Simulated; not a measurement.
# CuF (model cell, started as CsCl type), mode at q = (0, 0, -0.5) of 134.4i cm⁻¹, pattern of space group no. 63: energy from the parent against largest atomic shift, fitted and tested on a withheld row

System: CuF (model cell, started as CsCl type), mode at q = (0, 0, -0.5) of 134.4i cm⁻¹, pattern of space group no. 63, 2 Cu and 2 F in the cell. Cell as run: a = 2.738, b = 2.738, c = 5.477 Å, angles 90.0, 90.0, 90.0°, 4 atoms. From the study “What CuF (model cell, started as CsCl type) distorts into”.

Method: DFT r2SCAN, scalar-relativistic, plane waves, PAW. Settings shared by all rows: cutoff 500 eV. Each path keeps the symmetry of its pattern, so a lower phase may lie along a pattern not tried. An optical mode within 15 cm⁻¹ of zero is at the mercy of small errors in the force constants, and even its sign is uncertain. The starting cell was built on a prototype and not taken from a measurement, so the phase need not exist.

Computed values, one withheld:

| largest atomic shift (Å) | energy from the parent (meV/atom) |
| --- | --- |
| 0 | 0.00 |
| 0.04 | -0.53 |
| 0.08 | -2.14 |
| 0.14 | -6.72 |
| 0.22 | -18.28 |
| 0.32 | -39.98 |
| 0.45 | -68.75 |
| 0.6 | ? |

**Question.** What energy from the parent should the row at largest atomic shift = 0.6 Å hold? Fit a suitable law to the other rows.

**Law.** Measured from the parent, where it is zero, the energy is expanded in even powers of the amplitude, as for a mode whose two signs are alike. In symbols, E = c2 u² + c4 u⁴ + c6 u⁶, with energy from the parent in meV/atom.

**Fit.** Least squares on 6 rows gives c2 = -333.423, c4 = -1103.45 and c6 = 5301.18.

| largest atomic shift (Å) | computed | fit | computed − fit |
| --- | --- | --- | --- |
| 0.04 | -0.53 | -0.536 | 0.006 |
| 0.08 | -2.14 | -2.178 | 0.038 |
| 0.14 | -6.72 | -6.919 | 0.199 |
| 0.22 | -18.28 | -18.122 | -0.158 |
| 0.32 | -39.98 | -40.021 | 0.041 |
| 0.45 | -68.75 | -68.747 | -0.003 |

The quadratic term is negative, so the parent is unstable along this mode; the fit's minimum lies at u = 0.48 Å, 70.6 meV/atom down.

**Prediction.** At largest atomic shift = 0.6 Å the law predicts -15.708 meV/atom. The computed value is -82.24 meV/atom, 66.532 below the prediction (423.6 % of it). The row lies beyond the fitted rows, so this is an extrapolation. The miss is 630 times the rms residual of the fit, 0.106.

So the prediction fails: the law follows the fitted rows but not this one.

Measured cost of this study's runs, whether or not they are used above (r2SCAN, CuF, cutoff 500 eV), all on 4 threads of Arm Neoverse V1, shared host:

| run | atoms | k-mesh | q-mesh | runs | wall time |
| --- | --- | --- | --- | --- | --- |
| SCF | 2 | 8×8×8 | – | 1 | 1.2 s |
| cell relaxation | 2 | 8×8×8 | – | 1 | 3.7 s |
| cell relaxation | 2 | 14×14×14 | – | 1 | 5.6 s |
| cell relaxation | 2 | 16×16×16 | – | 1 | 6.8 s |
| DFPT phonons | 2 | 16×16×16 | – | 1 | 32 s |
| DFPT phonons | 2 | 16×16×16 | 4×4×4 | 1 | 26 min |
| SCF | 4 | 14×14×8 | – | 9 | 6.1 to 9.5 s each |

[Hosts, paths, dates, database ids (printed as entryN), source tags and the programs' standing remarks are cut or masked in the printed files.]
